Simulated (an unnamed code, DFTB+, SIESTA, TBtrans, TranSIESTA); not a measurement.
## Green-function transport: Au chain with one bond drawn out by 0.8 Å

Aim: how much does the transmission of Au chain with one bond drawn out by 0.8 Å hang on the level of theory, and what does each level cost? The current runs along the third cell vector; the first and last atoms are layers of the leads.

Main program and level: SIESTA 5.4.2, TranSIESTA 5.4.2, TBtrans 5.4.2, the unnamed code and DFTB+ 25.1; PBE, numerical atomic orbitals (DZP), PseudoDojo norm-conserving files converted to PSML; other levels are named step by step, in the first sound run; inputs show where later runs differ.

## 1. The starting structure

The cell holds 10 atoms: 10 Au. Its edges and angles: a = 9.000 Å, b = 9.000 Å, c = 26.800 Å, α = 90.0°, β = 90.0°, γ = 90.0°. Regions: left electrode layer, 3 atoms (3 Au); scattering region, 4 atoms (4 Au); right electrode layer, 3 atoms (3 Au). Vacuum lies along a and b. The structure's axis is c.

Coordinates:

```xyz
10
Lattice="9.0000 0.0000 0.0000 0.0000 9.0000 0.0000 0.0000 0.0000 26.8000" Properties=species:S:1:pos:R:3
Au    4.5000    4.5000    1.3000
Au    4.5000    4.5000    3.9000
Au    4.5000    4.5000    6.5000
Au    4.5000    4.5000    9.1000
Au    4.5000    4.5000   11.7000
Au    4.5000    4.5000   15.1000
Au    4.5000    4.5000   17.7000
Au    4.5000    4.5000   20.3000
Au    4.5000    4.5000   22.9000
Au    4.5000    4.5000   25.5000
```

## 2. One principal layer of the lead

The half-infinite leads enter through self-energies, which come from the Hamiltonian of one bulk principal layer. This run also gives the lead's Fermi level, to which the junction is matched.

ELEC.fdf reads:

```
SystemLabel ELEC
NumberOfAtoms 3
NumberOfSpecies 1
%block ChemicalSpeciesLabel
  1 79 Au
%endblock ChemicalSpeciesLabel
LatticeConstant 1.0 Ang
%block LatticeVectors
  9.000000 0.000000 0.000000
  0.000000 9.000000 0.000000
  0.000000 0.000000 7.800000
%endblock LatticeVectors
AtomicCoordinatesFormat Ang
%block AtomicCoordinatesAndAtomicSpecies
  4.500000 4.500000 1.300000 1
  4.500000 4.500000 3.900000 1
  4.500000 4.500000 6.500000 1
%endblock AtomicCoordinatesAndAtomicSpecies
XC.Functional GGA
XC.Authors PBE
PAO.BasisSize DZP
PAO.EnergyShift 0.01 Ry
PAO.SplitNorm 0.15
Mesh.Cutoff 300 Ry
ElectronicTemperature 300 K
Spin non-polarized
MaxSCFIterations 200
SCF.MustConverge true
SCF.DM.Tolerance 0.0001
SCF.H.Tolerance 0.001 eV
SCF.Mixer.Method Pulay
SCF.Mixer.Weight 0.1
SCF.Mixer.History 10
WriteMullikenPop 1
%block kgrid.MonkhorstPack
  1 0 0 0.0
  0 1 0 0.0
  0 0 40 0.0
%endblock kgrid.MonkhorstPack
Diag.ParallelOverK true
TS.HS.Save true
```

The run is started by

```
$ OMP_NUM_THREADS=1 siesta ELEC.fdf > dzp.lead.out
```

What it wrote:

```text
[set-up: chosen lines alone; mixer, timer, moment and ruler lines and repeats of a warning are left out throughout]
                           *  WELCOME TO SIESTA  *
reinit: Reading from file ELEC.fdf
reinit: System Label: ELEC
Semicore shell(s) with  8 electrons included in the valence for Au
%block PAO.Basis                 # Define Basis set
# WARNING: This information might be incomplete!
Au                    5                    # Species label, number of l-shells
 n=5   0   1                         # n, l, Nzeta
   2.437
   1.000
 n=6   0   2                         # n, l, Nzeta
   6.130      4.444
   1.000      1.000
 n=5   1   1                         # n, l, Nzeta
   2.867
   1.000
 n=6   1   1                         # n, l, Nzeta
   6.130
   1.000
 n=5   2   2                         # n, l, Nzeta
   4.668      3.122
   1.000      1.000
%endblock PAO.Basis
siesta: System type = chain
initatomlists: Number of atoms, orbitals, and projectors:      3    57    75
redata: Spin configuration                          = none
redata: Mesh Cutoff                                 =   300.0000 Ry
redata: Max. number of SCF Iter                     =      200
Total number of electrons:    57.000000
siesta: k-grid: Number of k-points = 21
Attempting to read DM from file... Failed...
InitMesh: MESH = 96 x 96 x 90 = 829440
InitMesh: Mesh cutoff (required, used) =   300.000   314.456 Ry
[...]
iscf     Eharris(eV)        E_KS(eV)     FreeEng(eV)     dDmax    Ef(eV) dHmax(eV)
   scf:    1   -12036.651964   -12069.793322   -12069.800829  2.848698 -1.172447 18.650198
   scf:    2   -12085.591232   -12078.174065   -12078.185500  0.502005 -2.370874 13.210020
   scf:    3   -12088.149033   -12086.633896   -12086.642522  1.531197 -5.346109  0.903008
   scf:    4   -12086.679911   -12086.687091   -12086.702963  0.134596 -5.117429  0.356707
   scf:    5   -12086.693511   -12086.691547   -12086.706920  0.034864 -5.230341  0.045730
   scf:    6   -12086.691497   -12086.691522   -12086.706924  0.000491 -5.233473  0.051174
   scf:    7   -12086.691103   -12086.691398   -12086.707091  0.008852 -5.222882  0.012846
   scf:    8   -12086.691464   -12086.691432   -12086.707098  0.001050 -5.224969  0.005352
mix: Pulay -- inversion failed, > SVD [rank/size] 4 / 7
   scf:    9   -12086.691456   -12086.691444   -12086.707100  0.000310 -5.225494  0.002673
   scf:   10   -12086.691446   -12086.691445   -12086.707100  0.000037 -5.225559  0.002410
   scf:   11   -12086.691448   -12086.691447   -12086.707100  0.000043 -5.225630  0.002093
   scf:   12   -12086.691455   -12086.691451   -12086.707100  0.000134 -5.225811  0.001113
   scf:   13   -12086.691459   -12086.691455   -12086.707100  0.000148 -5.226106  0.000018
   scf:   14   -12086.691455   -12086.691455   -12086.707100  0.000002 -5.226103  0.000007
SCF Convergence by DM+H criterion
max |DM_out - DM_in|         :     0.0000015187
max |H_out - H_in|      (eV) :     0.0000069673
SCF cycle converged after 14 iterations
[...]
siesta: E_KS(eV) =           -12086.6915
[...]
Max    0.000000    constrained
[...]
siesta: Final energy (eV):
siesta:  Band Struct. =   -1935.835544
siesta:       Kinetic =    3495.393377
siesta:       Hartree =    8542.808916
siesta:         Edftu =       0.000000
siesta:       Eso     =       0.000000
siesta:    Ext. field =       0.000000
siesta:         Exch. =   -2005.524824
siesta:         Corr. =    -120.420155
siesta:     Bulk bias =       0.000000
siesta:   Exch.-corr. =   -2125.944979
siesta:  Ion-electron =  -20992.085600
siesta:       Ion-ion =   -1006.863170
siesta:       Ekinion =       0.000000
siesta: D3 dispersion =       0.000000
siesta:         Total =  -12086.691455
siesta:         Fermi =      -5.226103
[...]
WARNING: BASIS_ENTHALPY and BASIS_HARRIS_ENTHALPY files are deprecated. They will be removed in future releases.
[...]
Mulliken Atomic Populations:
Atom #   charge [q] valence [e]  Species
     1    -0.000000   19.000000  Au
     2    -0.000000   19.000000  Au
     3     0.000000   19.000000  Au
--------------------
 Total    -0.000000
[...]
InitMesh               1       0.020       0.020     0.29
[...]
Job completed
Job completed
```

The job ended after 7.6 s (1 MPI rank of Intel Xeon 6975P-C (Granite Rapids), shared host; peak memory 0.26 GiB).

This step gave:

| Quantity | Value |
| --- | --- |
| free energy | -12086.7071 eV |
| Fermi energy | -5.226 eV |
| orbitals | 57 |
| largest coupling past the next principal layer | 0 eV |

SIESTA lists orbital radii in bohr. The longest on the lead's atoms, 6.13 bohr, is 3.24 Å, so two such orbitals overlap up to 6.49 Å; the nearest atoms of layers two apart are 10.40 Å apart. The projectors of the pseudopotentials let the Hamiltonian reach a little farther than the overlap.

A principal layer may touch only the next one. The stored Hamiltonian has no element past the next layer.

## 3. The junction at zero bias, case PBE, DZP

This step: PBE, numerical atomic orbitals (DZP), PseudoDojo norm-conserving files converted to PSML; open system by non-equilibrium Green functions (TranSIESTA 5.4.2).

The scattering region is made self-consistent with the leads attached; the density comes from a contour in the complex plane, and the charge is free to flow in or out.

DEV.fdf reads:

```
SystemLabel DEV
NumberOfAtoms 10
NumberOfSpecies 1
%block ChemicalSpeciesLabel
  1 79 Au
%endblock ChemicalSpeciesLabel
LatticeConstant 1.0 Ang
%block LatticeVectors
  9.000000 0.000000 0.000000
  0.000000 9.000000 0.000000
  0.000000 0.000000 26.800000
%endblock LatticeVectors
AtomicCoordinatesFormat Ang
%block AtomicCoordinatesAndAtomicSpecies
  4.500000 4.500000 1.300000 1
  4.500000 4.500000 3.900000 1
  4.500000 4.500000 6.500000 1
  4.500000 4.500000 9.100000 1
  4.500000 4.500000 11.700000 1
  4.500000 4.500000 15.100000 1
  4.500000 4.500000 17.700000 1
  4.500000 4.500000 20.300000 1
  4.500000 4.500000 22.900000 1
  4.500000 4.500000 25.500000 1
%endblock AtomicCoordinatesAndAtomicSpecies
XC.Functional GGA
XC.Authors PBE
PAO.BasisSize DZP
PAO.EnergyShift 0.01 Ry
PAO.SplitNorm 0.15
Mesh.Cutoff 300 Ry
ElectronicTemperature 300 K
Spin non-polarized
MaxSCFIterations 200
SCF.MustConverge true
SCF.DM.Tolerance 0.002
SCF.H.Tolerance 0.03 eV
TS.SCF.DM.Tolerance 0.0001
TS.SCF.H.Tolerance 2.205e-04 Ry
SCF.Mixer.Method Pulay
SCF.Mixer.Weight 0.1
SCF.Mixer.History 10
WriteMullikenPop 1
%block kgrid.MonkhorstPack
  1 0 0 0.0
  0 1 0 0.0
  0 0 6 0.0
%endblock kgrid.MonkhorstPack
%block TS.Elecs
  Left
  Right
%endblock TS.Elecs
%block TS.Elec.Left
  HS ELEC.TSHS
  chemical-potential Left
  semi-inf-direction -A3
  electrode-position 1
  bulk true
  Eta 0.0001 eV
  Out-of-core true
  tbt.Out-of-core false
%endblock TS.Elec.Left
%block TS.Elec.Right
  HS ELEC.TSHS
  chemical-potential Right
  semi-inf-direction +A3
  electrode-position end -1
  bulk true
  Eta 0.0001 eV
  Out-of-core true
  tbt.Out-of-core false
%endblock TS.Elec.Right
%block TS.ChemPots
  Left
  Right
%endblock TS.ChemPots
%block TS.ChemPot.Left
  mu V/2
  contour.eq
    begin
      C-Left
      T-Left
    end
%endblock TS.ChemPot.Left
%block TS.Contour.C-Left
  part circle
  from -130.0 eV + V/2 to -10 kT + V/2
  points 40
  method g-legendre
%endblock TS.Contour.C-Left
%block TS.Contour.T-Left
  part tail
  from prev to inf
  points 10
  method g-fermi
%endblock TS.Contour.T-Left
%block TS.ChemPot.Right
  mu -V/2
  contour.eq
    begin
      C-Right
      T-Right
    end
%endblock TS.ChemPot.Right
%block TS.Contour.C-Right
  part circle
  from -130.0 eV - V/2 to -10 kT - V/2
  points 40
  method g-legendre
%endblock TS.Contour.C-Right
%block TS.Contour.T-Right
  part tail
  from prev to inf
  points 10
  method g-fermi
%endblock TS.Contour.T-Right
TS.Elecs.Neglect.Principal true
TS.Contours.Eq.Pole 2.5 eV
%block TS.Contours.nEq
  neq
%endblock TS.Contours.nEq
%block TS.Contour.nEq.neq
  part line
  from -|V|/2 - 5 kT to |V|/2 + 5 kT
  delta 0.02 eV
  method mid-rule
%endblock TS.Contour.nEq.neq
Diag.ParallelOverK true
SaveElectrostaticPotential true
DM.UseSaveDM true
SolutionMethod transiesta
TS.Voltage 0 eV
TS.SCF.dQ.Converge false
TS.Contours.nEq.Eta 0.005 eV
```

The run is started by

```
$ OMP_NUM_THREADS=1 siesta DEV.fdf > dzp.scf0.out
```

What it wrote:

```text
[set-up: chosen lines alone; mixer, timer, moment and ruler lines and repeats of a warning are left out throughout]
                           *  WELCOME TO SIESTA  *
reinit: Reading from file DEV.fdf
reinit: System Label: DEV
Semicore shell(s) with  8 electrons included in the valence for Au
# WARNING: This information might be incomplete!
siesta: System type = chain
initatomlists: Number of atoms, orbitals, and projectors:     10   190   250
redata: Spin configuration                          = none
redata: Mesh Cutoff                                 =   300.0000 Ry
redata: Max. number of SCF Iter                     =      200
Total number of electrons:   190.000000
siesta: k-grid: Number of k-points = 4
ts: Voltage                                         =    0.0000 Volts
ts: Electronic temperature                          =  300.000000 K
ts: Solution method                                 =    BTD
ts:           >> Electrodes <<
ts: >> Left
ts:   Semi-infinite direction for electrode         = negative wrt. E3
ts:   Chemical shift                                =    0.000000 eV
ts:   Electronic temperature                        =  300.000000 K
ts:   Bulk H, S in electrode region                 =    T
ts: >> Right
ts:   Semi-infinite direction for electrode         = positive wrt. E3
ts:   Chemical shift                                =    0.000000 eV
ts:   Electronic temperature                        =  300.000000 K
ts:   Bulk H, S in electrode region                 =    T
ts:            >> Residual contour <<
ts:    Number of poles                              =   16
ts:          >> Equilibrium contour <<
 Left principal cell is perfect!
 Right principal cell is perfect!
Attempting to read DM, EDM from TSDE file... Failed...
Attempting to read DM from file... Failed...
transiesta: Initialization run using siesta
InitMesh: MESH = 96 x 96 x 288 = 2654208
InitMesh: Mesh cutoff (required, used) =   300.000   314.456 Ry
[...]
iscf     Eharris(eV)        E_KS(eV)     FreeEng(eV)     dDmax    Ef(eV) dHmax(eV)
   scf:    1   -40113.409962   -40228.631729   -40228.657446  2.889339 -1.306437 22.165348
   scf:    2   -40191.591498   -40236.274194   -40236.307404  0.600873 -1.958708 40.091781
   scf:    3   -40246.970303   -40241.767633   -40241.807030  0.054477 -2.092624 36.738957
   scf:    4   -40197.686537   -40261.777367   -40261.864459  1.251848 -4.628679 17.744802
   scf:    5   -40295.094741   -40283.408085   -40283.469441  0.598202 -5.390935 10.728391
   scf:    6   -40285.371398   -40284.454667   -40284.521008  0.114108 -5.338028  9.333845
   scf:    7   -40289.073969   -40287.562569   -40287.600671  0.242576 -5.351693  4.017352
   scf:    8   -40287.830826   -40287.704116   -40287.740762  0.023077 -5.339961  3.379155
   scf:    9   -40288.037863   -40287.931872   -40287.962476  0.053910 -5.322688  1.562881
   scf:   10   -40287.992095   -40287.975738   -40288.012072  0.058242 -5.302784  0.731092
   scf:   11   -40287.844783   -40287.980825   -40288.034242  0.156005 -5.258738  1.158290
   scf:   12   -40287.787505   -40287.982880   -40288.022231  0.148847 -5.293887  1.084398
   scf:   13   -40288.009938   -40288.036975   -40288.087616  0.117749 -5.283915  0.240636
   scf:   14   -40288.010621   -40288.030374   -40288.083085  0.025389 -5.273398  0.493354
   scf:   15   -40288.039442   -40288.038308   -40288.089766  0.017168 -5.290180  0.099131
   scf:   16   -40288.039770   -40288.039192   -40288.090223  0.006702 -5.291947  0.057304
   scf:   17   -40288.039781   -40288.039617   -40288.090330  0.006746 -5.294064  0.036899
   scf:   18   -40288.039595   -40288.039625   -40288.090400  0.000966 -5.294847  0.009345
SCF Convergence by DM+H criterion
max |DM_out - DM_in|         :     0.0009658646
max |H_out - H_in|      (eV) :     0.0093450692
SCF cycle converged after 18 iterations
[...]
*  WELCOME TO TRANSIESTA  *
[...]
transiesta: Charge distribution, target =    190.00000
Total charge                  [Q]  :    190.00000
Device                        [D]  :     75.57108
Left                          [E1] :    56.56841
Left                 / device [C1] :     0.42089
Right                         [E2] :    56.56840
Right                / device [C2] :     0.42089
Other                         [O]  :      0.45032
Excess charge                [dQ]  :  0.00000E+00
ts-q:         D        E1        C1        E2        C2         dQ
ts-q:    75.633    56.568     0.419    56.568     0.419  0.584E-01
[...]
iscf     Eharris(eV)        E_KS(eV)     FreeEng(eV)     dDmax    Ef(eV) dHmax(eV)
ts-scf:    1   -47682.491754   -47682.146593   -47682.146593  0.034086 -5.294847  0.478271
ts-q:    75.509    56.568     0.418    56.568     0.418 -0.681E-01
ts-scf:    2   -47680.678156   -47681.443939   -47681.443939  0.046486 -5.294847  0.506939
ts-q:    75.580    56.568     0.419    56.568     0.419  0.410E-02
ts-scf:    3   -47682.269309   -47681.857077   -47681.857077  0.021930 -5.294847  0.027958
ts-q:    75.576    56.568     0.419    56.568     0.419  0.471E-03
ts-scf:    4   -47681.821864   -47681.839728   -47681.839728  0.003253 -5.294847  0.015545
ts-q:    75.579    56.568     0.419    56.568     0.419  0.482E-02
ts-scf:    5   -47681.884638   -47681.861942   -47681.861942  0.001042 -5.294847  0.017467
ts-q:    75.575    56.568     0.419    56.568     0.419  0.416E-03
ts-scf:    6   -47681.804625   -47681.833584   -47681.833584  0.001766 -5.294847  0.014604
ts-q:    75.576    56.568     0.419    56.568     0.419  0.106E-02
ts-scf:    7   -47681.837669   -47681.835586   -47681.835586  0.000213 -5.294847  0.009135
ts-q:    75.578    56.568     0.419    56.568     0.419  0.308E-02
ts-scf:    8   -47681.852989   -47681.844167   -47681.844167  0.000603 -5.294847  0.006212
ts-q:    75.577    56.568     0.419    56.568     0.419  0.218E-02
ts-scf:    9   -47681.835048   -47681.839665   -47681.839665  0.000404 -5.294847  0.001711
ts-q:    75.577    56.568     0.419    56.568     0.419  0.219E-02
ts-scf:   10   -47681.840031   -47681.839847   -47681.839847  0.000191 -5.294847  0.001602
ts-q:    75.577    56.568     0.419    56.568     0.419  0.237E-02
ts-scf:   11   -47681.841746   -47681.840786   -47681.840786  0.000054 -5.294847  0.000468
SCF Convergence by DM+H criterion
max |DM_out - DM_in|         :     0.0000542161
max |H_out - H_in|      (eV) :     0.0004679488
     Q(TS) - Q(dev)          :     0.0023670514
SCF cycle converged after 11 iterations
[...]
siesta: E_KS(eV) =           -40288.0860
[...]
Max    0.373611    constrained
[...]
Max    0.373611    constrained
[...]
transiesta: Charge distribution, target =    190.00000
Total charge                  [Q]  :    190.00237
Device                        [D]  :     75.57713
Left                          [E1] :    56.56841
Left                 / device [C1] :     0.41905
Right                         [E2] :    56.56840
Right                / device [C2] :     0.41905
Other                         [O]  :      0.45032
Excess charge                [dQ]  :  2.36705E-03
[...]
siesta: Final energy (eV):
siesta:  Band Struct. =   -6447.803267
siesta:       Kinetic =   11659.113806
siesta:       Hartree =   28204.472623
siesta:         Edftu =       0.000000
siesta:       Eso     =       0.000000
siesta:    Ext. field =       0.000000
siesta:         Exch. =   -6686.123766
siesta:         Corr. =    -401.134080
siesta:     Bulk bias =       0.000000
siesta:   Exch.-corr. =   -7087.257846
siesta:  Ion-electron =  -69432.440665
siesta:       Ion-ion =   -3631.973948
siesta:       Ekinion =       0.000000
siesta: D3 dispersion =       0.000000
siesta:         Total =  -40288.086031
ts:         E-dN  =       0.000000
ts:     Band Stru =   -2573.168240
ts:       Kinetic =    4669.937572
ts:      Ion-elec =  -69837.019187
ts:         Total =  -47681.840786
siesta:         Fermi =      -5.294847
siesta: Atomic forces (eV/Ang):
siesta:      1    0.000000   -0.000000   -0.077001
siesta:      2    0.000000    0.000000    0.078642
siesta:      3   -0.000000   -0.000000   -0.109336
siesta:      4    0.000000    0.000000    0.337851
siesta:      5    0.000000   -0.000000    0.373610
siesta:      6   -0.000000    0.000000   -0.373611
siesta:      7   -0.000000    0.000000   -0.337838
siesta:      8    0.000000    0.000000    0.109338
siesta:      9    0.000000    0.000000   -0.078647
siesta:     10   -0.000000    0.000000    0.076993
siesta: ----------------------------------------
siesta:    Tot    0.000000    0.000000    0.000000
[...]
WARNING: BASIS_ENTHALPY and BASIS_HARRIS_ENTHALPY files are deprecated. They will be removed in future releases.
[...]
Mulliken Atomic Populations:
Atom #   charge [q] valence [e]  Species
     1    -0.000512   19.000512  Au
     2     0.001091   18.998909  Au
     3    -0.003673   19.003673  Au
     4    -0.032328   19.032328  Au
     5     0.034236   18.965764  Au
     6     0.034236   18.965764  Au
     7    -0.032330   19.032330  Au
     8    -0.003671   19.003671  Au
     9     0.001092   18.998908  Au
    10    -0.000510   19.000510  Au
--------------------
 Total    -0.002367
[...]
dhscf: Vacuum level (max, mean) =    0.103704    0.053238 eV
[...]
InitMesh               1       0.028       0.028     0.07
[...]
Job completed
Job completed
```

The job ended after 41 s (1 MPI rank; peak memory 0.5 GiB).

This step gave:

| Item | Value |
| --- | --- |
| orbitals | 190 |
| excess charge of the open region | 0.00237 e |

The open region is not held to a fixed charge; it ends 0.0024 electron over neutrality, which is small.

(Continued in part 2 of 4.)

[Logs are printed without paths, hosts, clocks, repeated set-up lines and the standing remarks that a program may print on its own settings, such as how far it seeks lower states.]

[Hosts, paths, dates, database ids (printed as entryN), source tags and the programs' standing remarks are cut or masked in the printed files.]

[The hand estimate by Mott's formula is printed only where it lies within 25 % of the full integral.]
